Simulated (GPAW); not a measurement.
# TaVO4 (Cmmm): the O K absorption edge

How do site, polarisation and core hole shape the O K edge of TaVO4 (Cmmm)?

Main program and level: GPAW 26.7.0; X-ray absorption from dipole matrix elements to empty bands, plane-wave PAW LDA+U, without spin-orbit coupling.

Most raw output is cut from this account.

## (1) Starting point

Symmetry: Cmmm, No. 65, orthorhombic system. Conventional cell: a = 6.613 Å, b = 6.730 Å, c = 3.110 Å, α = 90.00°, β = 90.00°, γ = 90.00°. Ta has 6 O at 1.97 to 2.02 Å nearest. V has 6 O at 2.05 to 2.07 Å nearest. Nearest to O lie 1 Ta at 1.97 Å and 2 V at 2.05 Å. Nearest to O lie 2 Ta at 2.02 Å and 1 V at 2.07 Å. Farther neighbours and most contacts between anions are not listed.

As a file:

```cif
data_structure
_symmetry_space_group_name_H-M 'P 1'
_symmetry_Int_Tables_number 1
_cell_length_a 6.6128
_cell_length_b 5.6502
_cell_length_c 5.6502
_cell_angle_alpha 73.099
_cell_angle_beta 54.184
_cell_angle_gamma 54.184
_cell_volume 138.39
loop_
_atom_site_label
_atom_site_type_symbol
_atom_site_fract_x
_atom_site_fract_y
_atom_site_fract_z
_atom_site_occupancy
Ta1 Ta 0.75000 0.25000 0.25000 1
Ta2 Ta 0.25000 0.75000 0.75000 1
V3 V 0.50000 0.00000 0.00000 1
V4 V 0.00000 0.50000 0.50000 1
O5 O 0.45201 0.25000 0.25000 1
O6 O 0.95201 0.75000 0.75000 1
O7 O 0.04799 0.25000 0.25000 1
O8 O 0.54799 0.75000 0.75000 1
O9 O 0.50000 0.69271 0.30729 1
O10 O 0.00000 0.19271 0.80729 1
O11 O 0.50000 0.30729 0.69271 1
O12 O 0.00000 0.80729 0.19271 1
```

## (2) Ground state of the crystal

The ground state comes first: it tells whether the system has a gap, which decides how the excited electron is treated.

Input file scf.py:

```python
import numpy as np
from ase import Atoms
from ase.parallel import parprint, paropen
from gpaw import GPAW, PW, FermiDirac, Mixer, MixerDif, setup_paths
from gpaw.test import gen
setup_paths.insert(0, '.')
gen('O', name='nch1s', xcname='LDA', corehole=(1, 0, 0), write_xml=True)
from gpaw.mpi import world
world.barrier()

atoms = Atoms('Ta2V2O8',
    cell=[[6.61276025, 0, 0],
     [3.30638013, 3.36477186, 3.10972858],
     [3.30638013, -3.36477186, 3.10972858]],
    scaled_positions=[[0.75, 0.25, 0.25],
     [0.25, 0.75, 0.75],
     [0.5, 0, 0],
     [0, 0.5, 0.5],
     [0.452009, 0.25, 0.25],
     [0.952009, 0.75, 0.75],
     [0.047991, 0.25, 0.25],
     [0.547991, 0.75, 0.75],
     [0.5, 0.692707, 0.307293],
     [0, 0.192707, 0.807293],
     [0.5, 0.307293, 0.692707],
     [0, 0.807293, 0.192707]],
    magmoms=[0.0, 0.0, 2.0, -2.0, 0.0, 0.0, 0.0, 0.0, 0.0, 0.0, 0.0, 0.0],
    pbc=True)
atoms.calc = calc = GPAW(legacy_gpaw=True, mode=PW(500, force_complex_dtype=True), xc='LDA', setups={'V': ':d,4', 4: 'nch1s'},
    kpts={'size': (3, 3, 3), 'gamma': True}, occupations=FermiDirac(0.05),
    charge=0, mixer=MixerDif(0.05, 8, 50), maxiter=150,
    convergence={'density': 0.0001, 'eigenstates': 1e-6}, txt='scf.txt')
energy = atoms.get_potential_energy() + calc.get_reference_energy()
ef = calc.get_fermi_level()
out = dict(energy=energy, fermi=ef, forces=atoms.get_forces().tolist(), magmoms=atoms.get_magnetic_moments().tolist())
parprint(f'all-electron energy {energy:.4f} eV, Fermi level {ef:.4f} eV')
ev = np.array([[calc.get_eigenvalues(k, s) for k in range(len(calc.get_ibz_k_points()))] for s in range(calc.get_number_of_spins())])
out['homo'], out['lumo'], out['counts'] = ev[ev < ef].max(), ev[ev > ef].min(), sorted(set((ev < ef).sum((0, 2)).tolist()))
out['filled'] = (ev[:, 0] < ef).sum(1).tolist()
import json
with paropen('out.json', 'w') as f:
    json.dump(out, f)
```

The run is started by

```console
$ OMP_NUM_THREADS=1 mpirun -n 4 gpaw python scf.py
```

Elapsed: 68 s, on 4 MPI ranks of Intel Xeon Platinum 8259CL at 2.50GHz (Skylake/Cascade Lake), shared host; peak memory 0.31 GiB; 4.5 min of CPU time.

The mesh shows a gap of 1.83 eV, so the hole is first treated in a charged cell, without the excited electron.

Site moments (μB): 0.00, 0.00, 1.85, -1.85, 0.00, 0.00, 0.00, 0.00, -0.01, 0.01, -0.01, 0.01.

## (3) Spectrum without a core hole, O atom 5

This cheap baseline ignores the attraction of the hole: it shows the absorber's empty states as they are in the ground state. The data set with a hole of occupation 0 only carries the core orbital.

The absorber has 1 Ta at 1.97 Å and 2 V at 2.05 Å (distorted trigonal planar, site symmetry 2mm).

Input file xas.py:

```python
import numpy as np
from ase import Atoms
from ase.parallel import parprint, paropen
from gpaw import GPAW, PW, FermiDirac, Mixer, MixerDif, setup_paths
from gpaw.test import gen
setup_paths.insert(0, '.')
gen('O', name='nch1s', xcname='LDA', corehole=(1, 0, 0), write_xml=True)
from gpaw.mpi import world
world.barrier()

atoms = Atoms('Ta2V2O8',
    cell=[[6.61276025, 0, 0],
     [3.30638013, 3.36477186, 3.10972858],
     [3.30638013, -3.36477186, 3.10972858]],
    scaled_positions=[[0.75, 0.25, 0.25],
     [0.25, 0.75, 0.75],
     [0.5, 0, 0],
     [0, 0.5, 0.5],
     [0.452009, 0.25, 0.25],
     [0.952009, 0.75, 0.75],
     [0.047991, 0.25, 0.25],
     [0.547991, 0.75, 0.75],
     [0.5, 0.692707, 0.307293],
     [0, 0.192707, 0.807293],
     [0.5, 0.307293, 0.692707],
     [0, 0.807293, 0.192707]],
    magmoms=[0.0, 0.0, 2.0, -2.0, 0.0, 0.0, 0.0, 0.0, 0.0, 0.0, 0.0, 0.0],
    pbc=True)
atoms.calc = calc = GPAW(legacy_gpaw=True, mode=PW(500, force_complex_dtype=True), xc='LDA', setups={'V': ':d,4', 4: 'nch1s'},
    kpts={'size': (3, 3, 3), 'gamma': True}, occupations=FermiDirac(0.02),
    charge=0, mixer=MixerDif(0.05, 8, 50), maxiter=150,
    convergence={'density': 0.0001, 'eigenstates': 1e-6}, txt='scf.txt')
energy = atoms.get_potential_energy() + calc.get_reference_energy()
ef = calc.get_fermi_level()
out = dict(energy=energy, fermi=ef, forces=atoms.get_forces().tolist(), magmoms=atoms.get_magnetic_moments().tolist())
parprint(f'all-electron energy {energy:.4f} eV, Fermi level {ef:.4f} eV')
ev = np.array([[calc.get_eigenvalues(k, s) for k in range(len(calc.get_ibz_k_points()))] for s in range(calc.get_number_of_spins())])
out['homo'], out['lumo'], out['counts'] = ev[ev < ef].max(), ev[ev > ef].min(), sorted(set((ev < ef).sum((0, 2)).tolist()))
out['filled'] = (ev[:, 0] < ef).sum(1).tolist()

from ase.units import Ha
from gpaw.xas import dipole_matrix_elements
nb = int(calc.get_number_of_electrons() / 2) + 105
top, nb = nb, nb + 8 + nb // 12
nscf = calc.fixed_density(kpts={'size': (3, 3, 3), 'gamma': True}, nbands=nb,
    convergence={'bands': top, 'eigenstates': 5e-3}, maxiter=60, txt='nscf.txt')
cell = atoms.cell.array
ops = [cell.T @ U.T @ np.linalg.inv(cell.T) for U in nscf.wfs.kd.symmetry.op_scc]
filled = [50, 50]  # bands filled in the ground state, by spin
E = np.arange(-25, 34, 0.1)
fwhm = np.interp(E, [4, 25], [0.9, 3.5])
Y, X, zero, highest = 0, 0, 1e9, 1e9
for spin in range(nscf.get_number_of_spins()):
    wfs = nscf.wfs
    mine = wfs.bd.get_slice()  # this rank's bands
    A = dipole_matrix_elements(wfs.setups[4])
    eps = np.zeros((wfs.kd.nibzkpts, nb))
    d = np.zeros((3, A.shape[1], wfs.kd.nibzkpts, nb), complex)
    for kpt in wfs.kpt_u:
        if kpt.s == spin and 4 in kpt.P_ani:
            eps[kpt.k, mine] = kpt.eps_n * Ha
            d[:, :, kpt.k, mine] = (kpt.weight * wfs.nspins / 2) ** 0.5 * np.inner(A, kpt.P_ani[4])
    world.sum(eps)
    world.sum(d)
    T = np.einsum('amkn,bmkn->abkn', d, d.conj()).real
    T = sum(np.einsum('ai,ijkn,bj->abkn', R, T, R) for R in ops) / len(ops)
    empty = np.ones_like(eps, bool) & (np.arange(nb) >= filled[spin])
    zero, highest = min(zero, eps[empty].min()), min(highest, eps[:, top - 1].min())
    lines = [(eps, T, empty)] if spin == 0 else lines + [(eps, T, empty)]
for eps, T, empty in lines:
    f = np.einsum('aakn->akn', T).reshape(3, -1)
    x = eps.ravel() - zero
    w = np.interp(x, E, fwhm) / 2.35482
    g = np.exp(-0.5 * ((E[:, None] - x) / w) ** 2) / (w * (2 * np.pi) ** 0.5)
    Y = Y + (f * empty.ravel()) @ g.T
    X = X + (f * ~empty.ravel()) @ g.T
out.update(E=E.round(2).tolist(), xas=Y.tolist(), xes=X.tolist(), zero=zero, valid=highest - zero, nk=len(eps), nb=nb)
for i in range(0, len(E), 10):
    parprint(f'{E[i]:7.2f}', *(f'{v:10.3e}' for v in Y[:, i]))
import json
with paropen('out.json', 'w') as f:
    json.dump(out, f)
```

The run is started by

```console
$ OMP_NUM_THREADS=1 mpirun -n 4 gpaw python xas.py
```

Wall time 2.1 min (4 MPI ranks); peak memory 0.43 GiB.

The O K spectrum, O atom 5, no core hole (energy from the lowest empty level; intensity scaled to a mean of 1 over the first 20 eV; polarised curves are means over the symmetry-equivalent atoms):

| E (eV) | isotropic | ε ∥ x | ε ∥ y | ε ∥ z |
| --- | --- | --- | --- | --- |
| -2.0 | 0.00 | 0.00 | 0.00 | 0.00 |
| -1.0 | 0.00 | 0.00 | 0.00 | 0.00 |
| 0.0 | 0.02 | 0.04 | 0.02 | 0.02 |
| 1.0 | 0.46 | 0.11 | 0.90 | 0.35 |
| 2.0 | 1.24 | 0.20 | 2.43 | 1.09 |
| 3.0 | 1.43 | 0.61 | 2.17 | 1.51 |
| 4.0 | 1.38 | 0.98 | 1.16 | 1.99 |
| 5.0 | 0.70 | 0.35 | 0.18 | 1.58 |
| 6.0 | 0.51 | 0.45 | 0.55 | 0.52 |
| 7.0 | 0.74 | 1.25 | 0.52 | 0.44 |
| 8.0 | 1.43 | 2.48 | 0.85 | 0.95 |
| 9.0 | 1.10 | 1.01 | 1.10 | 1.17 |
| 10.0 | 1.09 | 1.17 | 0.99 | 1.11 |
| 11.0 | 1.63 | 1.82 | 1.25 | 1.82 |
| 12.0 | 1.98 | 2.02 | 1.54 | 2.38 |
| 13.0 | 1.79 | 2.54 | 1.17 | 1.65 |
| 14.0 | 1.37 | 2.32 | 0.89 | 0.90 |
| 15.0 | 0.91 | 1.45 | 0.73 | 0.56 |
| 16.0 | 0.57 | 0.80 | 0.50 | 0.42 |
| 17.0 | 0.42 | 0.46 | 0.37 | 0.44 |
| 18.0 | 0.41 | 0.30 | 0.40 | 0.53 |
| 19.0 | 0.48 | 0.33 | 0.51 | 0.59 |
| 20.0 | 0.56 | 0.49 | 0.62 | 0.58 |
| 21.0 | 0.60 | 0.61 | 0.69 | 0.50 |
| 22.0 | 0.58 | 0.59 | 0.75 | 0.41 |
| 23.0 | 0.53 | 0.47 | 0.78 | 0.36 |
| 24.0 | 0.51 | 0.34 | 0.82 | 0.37 |
| 25.0 | 0.54 | 0.26 | 0.90 | 0.47 |
| 26.0 | 0.60 | 0.24 | 0.93 | 0.62 |
| 27.0 | 0.62 | 0.26 | 0.83 | 0.76 |
| 28.0 | 0.60 | 0.30 | 0.67 | 0.83 |
| 29.0 | 0.57 | 0.33 | 0.55 | 0.83 |
| 30.0 | 0.56 | 0.35 | 0.50 | 0.81 |
| 31.0 | 0.60 | 0.37 | 0.55 | 0.87 |
| 32.0 | 0.72 | 0.43 | 0.71 | 1.03 |

Main maxima below 24 eV (height): 1.9 eV (1.26), 3.5 eV (1.96), 8.0 eV (1.43), 12.1 eV (1.98) and 21.2 eV (0.60). A K edge sees empty p states; the first features are O p mixed into the empty d states of the Ta and V neighbours, and the broad ones above probably into the cations' higher empty bands.

The same matrix elements for filled bands give the O K emission of O atom 5 (ground-state approximation; energy from the lowest empty level, largest value 1):

| E (eV) | emission |
| --- | --- |
| -24.00 | 0.00 |
| -23.25 | 0.00 |
| -22.50 | 0.00 |
| -21.75 | 0.00 |
| -21.00 | 0.00 |
| -20.25 | 0.00 |
| -19.50 | 0.00 |
| -18.75 | 0.00 |
| -18.00 | 0.00 |
| -17.25 | 0.00 |
| -16.50 | 0.00 |
| -15.75 | 0.00 |
| -15.00 | 0.00 |
| -14.25 | 0.00 |
| -13.50 | 0.00 |
| -12.75 | 0.00 |
| -12.00 | 0.00 |
| -11.25 | 0.00 |
| -10.50 | 0.00 |
| -9.75 | 0.00 |
| -9.00 | 0.00 |
| -8.25 | 0.02 |
| -7.50 | 0.16 |
| -6.75 | 0.42 |
| -6.00 | 0.47 |
| -5.25 | 0.44 |
| -4.50 | 0.84 |
| -3.75 | 0.98 |
| -3.00 | 0.89 |
| -2.25 | 0.48 |
| -1.50 | 0.09 |
| -0.75 | 0.00 |
| 0.00 | 0.00 |
| 0.75 | 0.00 |
| 1.50 | 0.00 |
| 2.25 | 0.00 |
| 3.00 | 0.00 |

Emission maxima: -6.2 eV (0.50) and -4.0 eV (1.00).

## (4) Spectrum without a core hole, O atom 9

The absorber has 2 Ta at 2.02 Å and 1 V at 2.07 Å (distorted trigonal planar, site symmetry m2m).

Edit xas.py of step 3 so:

```diff
@@ -28,3 +28,3 @@
     pbc=True)
-atoms.calc = calc = GPAW(legacy_gpaw=True, mode=PW(500, force_complex_dtype=True), xc='LDA', setups={'V': ':d,4', 4: 'nch1s'},
+atoms.calc = calc = GPAW(legacy_gpaw=True, mode=PW(500, force_complex_dtype=True), xc='LDA', setups={'V': ':d,4', 8: 'nch1s'},
     kpts={'size': (3, 3, 3), 'gamma': True}, occupations=FermiDirac(0.02),
@@ -55,3 +55,3 @@
     mine = wfs.bd.get_slice()  # this rank's bands
-    A = dipole_matrix_elements(wfs.setups[4])
+    A = dipole_matrix_elements(wfs.setups[8])
     eps = np.zeros((wfs.kd.nibzkpts, nb))
@@ -59,5 +59,5 @@
     for kpt in wfs.kpt_u:
-        if kpt.s == spin and 4 in kpt.P_ani:
+        if kpt.s == spin and 8 in kpt.P_ani:
             eps[kpt.k, mine] = kpt.eps_n * Ha
-            d[:, :, kpt.k, mine] = (kpt.weight * wfs.nspins / 2) ** 0.5 * np.inner(A, kpt.P_ani[4])
+            d[:, :, kpt.k, mine] = (kpt.weight * wfs.nspins / 2) ** 0.5 * np.inner(A, kpt.P_ani[8])
     world.sum(eps)
```

Elapsed: 2.1 min, on 4 MPI ranks; peak memory 0.44 GiB.

The O K spectrum, O atom 9, no core hole (energy from the lowest empty level; intensity scaled to a mean of 1 over the first 20 eV; polarised curves are means over the symmetry-equivalent atoms):

| E (eV) | isotropic | ε ∥ x | ε ∥ y | ε ∥ z |
| --- | --- | --- | --- | --- |
| -2.00 | 0.00 | 0.00 | 0.00 | 0.00 |
| -1.25 | 0.00 | 0.00 | 0.00 | 0.00 |
| -0.50 | 0.03 | 0.00 | 0.07 | 0.00 |
| 0.25 | 0.33 | 0.05 | 0.73 | 0.19 |
| 1.00 | 0.89 | 0.59 | 1.25 | 0.85 |
| 1.75 | 1.47 | 2.59 | 0.74 | 1.07 |
| 2.50 | 1.42 | 3.39 | 0.60 | 0.27 |
| 3.25 | 1.15 | 1.91 | 1.17 | 0.38 |
| 4.00 | 0.60 | 0.39 | 1.09 | 0.31 |
| 4.75 | 0.25 | 0.08 | 0.46 | 0.21 |
| 5.50 | 0.69 | 0.25 | 1.03 | 0.80 |
| 6.25 | 1.40 | 0.30 | 1.83 | 2.07 |
| 7.00 | 1.55 | 0.43 | 1.44 | 2.76 |
| 7.75 | 1.59 | 1.09 | 1.42 | 2.25 |
| 8.50 | 1.38 | 1.33 | 1.26 | 1.54 |
| 9.25 | 1.17 | 0.94 | 1.13 | 1.45 |
| 10.00 | 1.08 | 0.67 | 1.03 | 1.53 |
| 10.75 | 1.22 | 0.94 | 1.04 | 1.70 |
| 11.50 | 1.60 | 1.49 | 1.33 | 1.98 |
| 12.25 | 1.79 | 1.60 | 1.94 | 1.84 |
| 13.00 | 1.60 | 1.10 | 2.36 | 1.33 |
| 13.75 | 1.24 | 0.68 | 2.20 | 0.84 |
| 14.50 | 0.90 | 0.56 | 1.57 | 0.56 |
| 15.25 | 0.63 | 0.57 | 0.88 | 0.45 |
| 16.00 | 0.49 | 0.55 | 0.47 | 0.44 |
| 16.75 | 0.42 | 0.46 | 0.30 | 0.49 |
| 17.50 | 0.38 | 0.35 | 0.27 | 0.53 |
| 18.25 | 0.41 | 0.35 | 0.33 | 0.54 |
| 19.00 | 0.49 | 0.49 | 0.47 | 0.52 |
| 19.75 | 0.60 | 0.69 | 0.63 | 0.48 |
| 20.50 | 0.68 | 0.85 | 0.74 | 0.44 |
| 21.25 | 0.68 | 0.90 | 0.71 | 0.42 |
| 22.00 | 0.64 | 0.91 | 0.57 | 0.42 |
| 22.75 | 0.59 | 0.93 | 0.41 | 0.43 |
| 23.50 | 0.56 | 0.95 | 0.30 | 0.42 |
| 24.25 | 0.52 | 0.92 | 0.25 | 0.40 |
| 25.00 | 0.49 | 0.82 | 0.25 | 0.39 |
| 25.75 | 0.45 | 0.69 | 0.27 | 0.40 |
| 26.50 | 0.44 | 0.59 | 0.30 | 0.44 |
| 27.25 | 0.46 | 0.54 | 0.34 | 0.50 |
| 28.00 | 0.49 | 0.52 | 0.38 | 0.57 |
| 28.75 | 0.53 | 0.52 | 0.42 | 0.64 |
| 29.50 | 0.57 | 0.54 | 0.48 | 0.71 |
| 30.25 | 0.64 | 0.58 | 0.55 | 0.79 |
| 31.00 | 0.73 | 0.65 | 0.65 | 0.90 |
| 31.75 | 0.85 | 0.73 | 0.77 | 1.05 |

Main maxima below 24 eV (height): 2.0 eV (1.56), 7.7 eV (1.59), 12.2 eV (1.79) and 20.9 eV (0.69). 

The same matrix elements for filled bands give the O K emission of O atom 9 (ground-state approximation; energy from the lowest empty level, largest value 1):

| E (eV) | emission |
| --- | --- |
| -24.00 | 0.00 |
| -23.25 | 0.00 |
| -22.50 | 0.00 |
| -21.75 | 0.00 |
| -21.00 | 0.00 |
| -20.25 | 0.00 |
| -19.50 | 0.00 |
| -18.75 | 0.00 |
| -18.00 | 0.00 |
| -17.25 | 0.00 |
| -16.50 | 0.00 |
| -15.75 | 0.00 |
| -15.00 | 0.00 |
| -14.25 | 0.00 |
| -13.50 | 0.00 |
| -12.75 | 0.00 |
| -12.00 | 0.00 |
| -11.25 | 0.00 |
| -10.50 | 0.00 |
| -9.75 | 0.00 |
| -9.00 | 0.01 |
| -8.25 | 0.13 |
| -7.50 | 0.48 |
| -6.75 | 0.80 |
| -6.00 | 0.60 |
| -5.25 | 0.70 |
| -4.50 | 0.98 |
| -3.75 | 0.71 |
| -3.00 | 0.55 |
| -2.25 | 0.24 |
| -1.50 | 0.03 |
| -0.75 | 0.00 |
| 0.00 | 0.00 |
| 0.75 | 0.00 |
| 1.50 | 0.00 |
| 2.25 | 0.00 |
| 3.00 | 0.00 |

Emission maxima: -6.8 eV (0.80) and -4.6 eV (1.00).

## (5) Reference energy of the cell

The photon energy needs a difference of total energies, so the cell and mesh of the coming hole run are first run without a hole.

This run holds the same structure in another cell (a 6.613 → 5.650 Å, α 73.1 → 108.4°, β 54.2 → 66.8°, γ 54.2 → 73.1°).

Edit scf.py of step 2 so:

```diff
@@ -11,17 +11,17 @@
 atoms = Atoms('Ta2V2O8',
-    cell=[[6.61276025, 0, 0],
-     [3.30638013, 3.36477186, 3.10972858],
-     [3.30638013, -3.36477186, 3.10972858]],
-    scaled_positions=[[0.75, 0.25, 0.25],
-     [0.25, 0.75, 0.75],
-     [0.5, 0, 0],
+    cell=[[3.30638013, 3.36477186, 3.10972858],
+     [3.30638013, -3.36477186, 3.10972858],
+     [3.30638013, 3.36477186, -3.10972858]],
+    scaled_positions=[[0.25, 0, 0.75],
+     [0.75, 0, 0.25],
      [0, 0.5, 0.5],
-     [0.452009, 0.25, 0.25],
-     [0.952009, 0.75, 0.75],
-     [0.047991, 0.25, 0.25],
-     [0.547991, 0.75, 0.75],
-     [0.5, 0.692707, 0.307293],
-     [0, 0.192707, 0.807293],
-     [0.5, 0.307293, 0.692707],
-     [0, 0.807293, 0.192707]],
+     [0.5, 0.5, 0],
+     [0.25, 0.702009, 0.452009],
+     [0.75, 0.702009, 0.952009],
+     [0.25, 0.297991, 0.047991],
+     [0.75, 0.297991, 0.547991],
+     [0.692707, 0.807293, 0.5],
+     [0.192707, 0.807293, 0],
+     [0.307293, 0.192707, 0.5],
+     [0.807293, 0.192707, 0]],
     magmoms=[0.0, 0.0, 2.0, -2.0, 0.0, 0.0, 0.0, 0.0, 0.0, 0.0, 0.0, 0.0],
@@ -29,3 +29,3 @@
 atoms.calc = calc = GPAW(legacy_gpaw=True, mode=PW(500, force_complex_dtype=True), xc='LDA', setups={'V': ':d,4', 4: 'nch1s'},
-    kpts={'size': (3, 3, 3), 'gamma': True}, occupations=FermiDirac(0.05),
+    kpts={'size': (3, 3, 3), 'gamma': True}, occupations=FermiDirac(0.02),
     charge=0, mixer=MixerDif(0.05, 8, 50), maxiter=150,
```

The run is started by

```console
$ OMP_NUM_THREADS=1 mpirun -n 4 gpaw python scf.py
```

Run time: 63 s. Hardware: 4 MPI ranks; peak memory 0.3 GiB; 4.2 min of CPU time.

Reference energy: -915715.426 eV with the cores included.

(Part 1 of 2 ends here.)

[Logs are printed without paths, hosts, clocks, repeated set-up lines and the standing remarks that a program may print on its own settings, such as how far it seeks lower states.]

[Hosts, paths, dates, database ids (printed as entryN), source tags and the programs' standing remarks are cut or masked in the printed files.]

[Lists of maxima count a maximum above −3 eV only where it reaches 4 % of the highest in the window and stands out from its surroundings by 2 % of it (1.5 % where it reaches 55 %); shoulders and weaker maxima are passed over, and of the rest the first, up to two pre-edge ones and the few strongest are named.]
